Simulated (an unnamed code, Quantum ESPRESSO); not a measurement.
# Screening and band shifts of 1T-VSSe, 1 layer, part 2 of 6

Aim: how 1T-VSSe, 1 layer screens a field along its normal, and what the field does to its bands.

Quantum ESPRESSO 7.5; plane-wave DFT, RPBE, GBRV ultrasoft pseudopotentials made under PBE; geometry and cross-check by the unnamed code with PAW datasets.

So far: The starting structure; Relaxation with the unnamed code.

### 3. Self-consistent run: no field

The zero-field run is the reference. tefield and dipfield are on already, so that all runs share k-points and boundary.

Level of this step: plane-wave DFT, RPBE, GBRV ultrasoft pseudopotentials made under PBE (Quantum ESPRESSO 7.5). input_dft overrides the functional of the files.

The input, f0.in:

```
&control
  prefix = 'f0'
  outdir = './out'
  pseudo_dir = './pseudo'
  calculation = 'scf'
  tprnfor = .true.
  tefield = .true.
  dipfield = .true.
/
&system
  ibrav = 0
  nat = 3
  ntyp = 3
  ecutwfc = 40
  ecutrho = 200
  input_dft = 'rpbe'
  occupations = 'smearing'
  smearing = 'fd'
  degauss = 0.004
  edir = 3
  emaxpos = 0.97
  eopreg = 0.04
  eamp = 0.0
  nspin = 2
  starting_magnetization(2) = 0.17
/
&electrons
  conv_thr = 1e-09
  mixing_beta = 0.4
  electron_maxstep = 120
  mixing_mode = 'plain'
/
ATOMIC_SPECIES
  Se  78.9710  se_pbe_v1.uspp.F.UPF
  V   50.9415  v_pbe_v1.4.uspp.F.UPF
  S   32.0600  s_pbe_v1.4.uspp.F.UPF
CELL_PARAMETERS angstrom
  3.27655841698552 0.00000000000000 0.00000000000000
  -1.63827920849276 2.83758282609319 0.00000000000000
  0.00000000000000 0.00000000000000 20.36609278990000
ATOMIC_POSITIONS crystal
  Se  0.666666666667 0.333333333333 0.425395191152
  V   0.000000000000 0.000000000000 0.505935565315
  S   0.333333333333 0.666666666667 0.574187508333
K_POINTS automatic
  12 12 1 0 0 0
```

The run is started by

```sh
OMP_NUM_THREADS=1 mpirun -n 4 pw.x -nk 4 -in f0.in > f0.out
```

Log:

```text
Program PWSCF v.7.5 starts
[citation notice left out]

     Parallel version (MPI & OpenMP), running on       4 processor cores
     Number of MPI processes:                 4
     Threads/MPI process:                     1

     MPI processes distributed on     1 nodes
[...]
Current dimensions of program PWSCF are:
     Max number of different atomic species (ntypx) = 10
     Max number of k-points (npk) =  40000
     Max angular momentum in pseudopotentials (lmaxx) =  4
     Presently no symmetry can be used with electric field

     IMPORTANT: XC functional enforced from input :
     Exchange-correlation= RPBE
                           (   1   4  44   4   0   0   0)
     Any further DFT definition will be discarded
     Please, verify this is what you really want

     K-points division:     npool     =       4
     Subspace diagonalization in iterative solution of the eigenvalue problem:
     a serial algorithm will be used

     G-vector sticks info
     --------------------
     sticks:   dense  smooth     PW     G-vecs:    dense   smooth      PW
     Sum         517     421    151                60857    43727    8555

     Using Slab Decomposition

     bravais-lattice index     =            0
     lattice parameter (alat)  =       6.1918  a.u.
     unit-cell volume          =    1277.8232 (a.u.)^3
     number of atoms/cell      =            3
     number of atomic types    =            3
     number of electrons       =        25.00
     number of Kohn-Sham states=           17
     kinetic-energy cutoff     =      40.0000  Ry
     charge density cutoff     =     200.0000  Ry
     scf convergence threshold =      1.0E-09
     mixing beta               =       0.4000
     number of iterations used =            8  plain     mixing
     Exchange-correlation= RPBE
                           (   1   4  44   4   0   0   0)

     celldm(1)=   6.191798  celldm(2)=   0.000000  celldm(3)=   0.000000
     celldm(4)=   0.000000  celldm(5)=   0.000000  celldm(6)=   0.000000

     crystal axes: (cart. coord. in units of alat)
               a(1) = (   1.000000   0.000000   0.000000 )
               a(2) = (  -0.500000   0.866025   0.000000 )
               a(3) = (   0.000000   0.000000   6.215697 )

     reciprocal axes: (cart. coord. in units 2 pi/alat)
               b(1) = (  1.000000  0.577350 -0.000000 )
               b(2) = (  0.000000  1.154701  0.000000 )
               b(3) = (  0.000000 -0.000000  0.160883 )

     PseudoPot. # 1 for Se read from file:
     ./pseudo/se_pbe_v1.uspp.F.UPF
     Pseudo is Ultrasoft + core correction, Zval =  6.0
     Generated by new atomic code, or converted to UPF format
     Using radial grid of  877 points,  6 beta functions with:
                l(1) =   0
                l(2) =   0
                l(3) =   1
                l(4) =   1
                l(5) =   2
                l(6) =   2
     Q(r) pseudized with  8 coefficients,  rinner =    1.300   1.300   1.300
                                                       1.300   1.300

     PseudoPot. # 2 for V  read from file:
     ./pseudo/v_pbe_v1.4.uspp.F.UPF
     Pseudo is Ultrasoft + core correction, Zval = 13.0
     Generated by new atomic code, or converted to UPF format
     Using radial grid of  853 points,  6 beta functions with:
                l(1) =   0
                l(2) =   0
                l(3) =   1
                l(4) =   1
                l(5) =   2
                l(6) =   2
     Q(r) pseudized with  8 coefficients,  rinner =    1.100   1.100   1.100
                                                       1.100   1.100

     PseudoPot. # 3 for S  read from file:
     ./pseudo/s_pbe_v1.4.uspp.F.UPF
     Pseudo is Ultrasoft + core correction, Zval =  6.0
     Generated by new atomic code, or converted to UPF format
     Using radial grid of  907 points,  6 beta functions with:
                l(1) =   0
                l(2) =   0
                l(3) =   1
                l(4) =   1
                l(5) =   2
                l(6) =   2
     Q(r) pseudized with  8 coefficients,  rinner =    1.300   1.300   1.300
                                                       1.300   1.300

     atomic species   valence    mass     pseudopotential
     Se                6.00    78.97100     Se( 1.00)
     V                13.00    50.94150     V ( 1.00)
     S                 6.00    32.06000     S ( 1.00)

     Starting magnetic structure
     atomic species   magnetization
     Se              0.000
     V               0.170
     S               0.000

     No symmetry found

   Cartesian axes

     site n.     atom                  positions (alat units)
         1        Se     tau(   1) = (   0.5000000   0.2886751   2.6441274  )
         2        V      tau(   2) = (   0.0000000   0.0000000   3.1447419  )
         3        S      tau(   3) = (  -0.0000000   0.5773503   3.5689753  )

     number of k points=    74  Fermi-Dirac smearing, width (Ry)=  0.0040
                       cart. coord. in units 2pi/alat
        k(    1) = (   0.0000000   0.0000000   0.0000000), wk =   0.0069444
        k(    2) = (   0.0000000   0.0962250   0.0000000), wk =   0.0138889
        k(    3) = (   0.0000000   0.1924501   0.0000000), wk =   0.0138889
        k(    4) = (   0.0000000   0.2886751   0.0000000), wk =   0.0138889
        k(    5) = (   0.0000000   0.3849002   0.0000000), wk =   0.0138889
        k(    6) = (   0.0000000   0.4811252   0.0000000), wk =   0.0138889
        k(    7) = (   0.0000000  -0.5773503   0.0000000), wk =   0.0069444
        k(    8) = (   0.0833333   0.0481125   0.0000000), wk =   0.0138889
        k(    9) = (   0.0833333   0.1443376   0.0000000), wk =   0.0138889
        k(   10) = (   0.0833333   0.2405626   0.0000000), wk =   0.0138889
[...]
k(   74) = (  -0.5000000  -0.8660254   0.0000000), wk =   0.0069444

     Dense  grid:    60857 G-vectors     FFT dimensions: (  27,  27, 180)

     Smooth grid:    43727 G-vectors     FFT dimensions: (  25,  25, 160)

     Generating pointlists ...
     new r_m :   0.3152 (alat units)  1.9518 (a.u.) for type    1
     new r_m :   0.2955 (alat units)  1.8299 (a.u.) for type    2
     new r_m :   0.2955 (alat units)  1.8299 (a.u.) for type    3

     Initial potential from superposition of free atoms

     starting charge      24.9987, renormalised to      25.0000

[...]
Dipole               -0.0499 Ry au,         -0.1269 Debye
[...]
total energy              =    -213.09094080 Ry
     estimated scf accuracy    <       0.00005438 Ry

     total magnetization       =     0.78 Bohr mag/cell
     absolute magnetization    =     1.12 Bohr mag/cell

     iteration #  9     ecut=    40.00 Ry     beta= 0.40
[...]
negative rho (up, down):  9.995E-04 1.872E-03

[...]
Dipole               -0.0502 Ry au,         -0.1275 Debye
[...]
Dipole               -0.0502 Ry au,         -0.1275 Debye
[...]
total energy              =    -213.09101698 Ry
     estimated scf accuracy    <       0.00000887 Ry

     total magnetization       =     0.76 Bohr mag/cell
     absolute magnetization    =     1.06 Bohr mag/cell

     iteration # 10     ecut=    40.00 Ry     beta= 0.40
[...]
negative rho (up, down):  1.014E-03 1.857E-03

[...]
Dipole               -0.0492 Ry au,         -0.1251 Debye
[...]
Dipole               -0.0492 Ry au,         -0.1251 Debye
[...]
total energy              =    -213.09104587 Ry
     estimated scf accuracy    <       0.00000224 Ry

     total magnetization       =     0.74 Bohr mag/cell
     absolute magnetization    =     1.02 Bohr mag/cell

     iteration # 11     ecut=    40.00 Ry     beta= 0.40
[...]
negative rho (up, down):  1.014E-03 1.856E-03

[...]
Dipole               -0.0499 Ry au,         -0.1269 Debye
[...]
Dipole               -0.0499 Ry au,         -0.1269 Debye
[...]
total energy              =    -213.09105977 Ry
     estimated scf accuracy    <       0.00000064 Ry

     total magnetization       =     0.73 Bohr mag/cell
     absolute magnetization    =     0.99 Bohr mag/cell

     iteration # 12     ecut=    40.00 Ry     beta= 0.40
[...]
negative rho (up, down):  1.015E-03 1.856E-03

[...]
Dipole               -0.0498 Ry au,         -0.1265 Debye
[...]
Dipole               -0.0498 Ry au,         -0.1265 Debye
[...]
total energy              =    -213.09106053 Ry
     estimated scf accuracy    <       0.00000008 Ry

     total magnetization       =     0.73 Bohr mag/cell
     absolute magnetization    =     0.99 Bohr mag/cell

     iteration # 13     ecut=    40.00 Ry     beta= 0.40
[...]
negative rho (up, down):  1.015E-03 1.856E-03

[...]
Dipole               -0.0498 Ry au,         -0.1266 Debye
[...]
Dipole               -0.0498 Ry au,         -0.1266 Debye
[...]
total energy              =    -213.09106070 Ry
     estimated scf accuracy    <          9.9E-09 Ry

     total magnetization       =     0.73 Bohr mag/cell
     absolute magnetization    =     0.98 Bohr mag/cell

     iteration # 14     ecut=    40.00 Ry     beta= 0.40
[...]
negative rho (up, down):  1.014E-03 1.856E-03

[...]
Dipole               -0.0498 Ry au,         -0.1265 Debye
[...]
Dipole               -0.0498 Ry au,         -0.1265 Debye
[...]
total energy              =    -213.09106073 Ry
     estimated scf accuracy    <          7.3E-09 Ry

     total magnetization       =     0.73 Bohr mag/cell
     absolute magnetization    =     0.98 Bohr mag/cell

     iteration # 15     ecut=    40.00 Ry     beta= 0.40
[...]
negative rho (up, down):  1.014E-03 1.856E-03

[...]
Dipole               -0.0498 Ry au,         -0.1265 Debye
[...]
Dipole               -0.0498 Ry au,         -0.1265 Debye
[...]
total energy              =    -213.09106073 Ry
     estimated scf accuracy    <          1.0E-09 Ry

     total magnetization       =     0.73 Bohr mag/cell
     absolute magnetization    =     0.98 Bohr mag/cell

     iteration # 16     ecut=    40.00 Ry     beta= 0.40
[...]
negative rho (up, down):  1.014E-03 1.856E-03

[...]
Dipole               -0.0498 Ry au,         -0.1265 Debye
[...]
Dipole               -0.0498 Ry au,         -0.1265 Debye
[...]
Magnetic moment per site  (integrated on atomic sphere of radius R)
     atom   1 (R=0.315)  charge=  3.7412  magn= -0.0618
     atom   2 (R=0.296)  charge= 10.6519  magn=  0.6750
     atom   3 (R=0.296)  charge=  3.9632  magn= -0.0192

[...]
End of self-consistent calculation

     Number of k-points >= 100: set verbosity='high' to print the bands.

     the Fermi energy is    -0.8971 ev

!    total energy              =    -213.09106073 Ry
     estimated scf accuracy    <          1.0E-10 Ry
     smearing contrib. (-TS)   =      -0.00094553 Ry
     internal energy E=F+TS    =    -213.09011520 Ry

     The total energy is F=E-TS. E is the sum of the following terms:
     one-electron contribution =   -1044.29553941 Ry
     hartree contribution      =     522.33579150 Ry
     xc contribution           =     -57.93253019 Ry
     ewald contribution        =     366.80213853 Ry
     electric field correction =       0.00002436 Ry

     total magnetization       =     0.73 Bohr mag/cell
     absolute magnetization    =     0.98 Bohr mag/cell

     convergence has been achieved in  16 iterations

     negative rho (up, down):  1.014E-03 1.856E-03

     Forces acting on atoms (cartesian axes, Ry/au):

     atom    1 type  1   force =    -0.00000000   -0.00000002   -0.00754378
     atom    2 type  2   force =     0.00000000    0.00000000    0.00059927
     atom    3 type  3   force =     0.00000000    0.00000001    0.00694451

     Total force =     0.010271     Total SCF correction =     0.000012

[...]
=------------------------------------------------------------------------------=
   JOB DONE.
=------------------------------------------------------------------------------=
[...]
[key lines of the parts left out:]
Dipole field         -0.0005 Ry au,
```

Read from the output:

```
free energy             : -2899.2516 eV
energy at zero smearing : -2899.2451 eV
Fermi energy            : -0.8971 eV
magnetization           : 0.73 μB
absolute magnetization  : 0.98 μB
dipole along the normal : -0.02634 e·Å
site moments            : -0.0618, 0.675, -0.0192 μB
```

The run needed 16 iterations to bring the estimated error under 1e-09 Ry; the largest force on any atom, held or free, is 0.19 eV/Å. The cell keeps a moment of 0.7 μB.

### 4. Electrostatic potential

The vacuum level is read from the electrostatic potential (plot_num = 11), averaged over planes.

The input, f0.pot.in:

```
&inputpp
  prefix = 'f0'
  outdir = './out'
  filplot = 'f0.pot.dat'
  plot_num = 11
/
```

The run is started by

```sh
OMP_NUM_THREADS=1 mpirun -n 4 pp.x -in f0.pot.in > f0.pot.out
```

Read from the output:

```
work function of the upper face                                       : 5.359 eV
slope of the potential above                                          : 1.66e-5 eV/Å
upper vacuum line continued to the top atoms, over the Fermi level    : 5.359 eV
work function of the lower face                                       : 4.847 eV
slope of the potential below                                          : -2.29e-5 eV/Å
lower vacuum line continued to the bottom atoms, over the Fermi level : 4.847 eV
```

The vacuum is flat to 0.1 meV/Å, so its level is well defined. Inside the slab the curve depends on the local part of the pseudopotentials; only the vacuum level has a meaning of its own.

(Part 2 of 6 ends here.)

[Logs are printed without paths, hosts, clocks, repeated set-up lines and the standing remarks that a program may print on its own settings, such as how far it seeks lower states.]

[Hosts, paths, dates, database ids (printed as entryN), source tags and the programs' standing remarks are cut or masked in the printed files.]

[Maps of the electrostatic potential energy from the unnamed code leave out the sawtooth potential of an applied field or a dipole correction, so their vacuum need not be flat; planar profiles and work functions include it.]
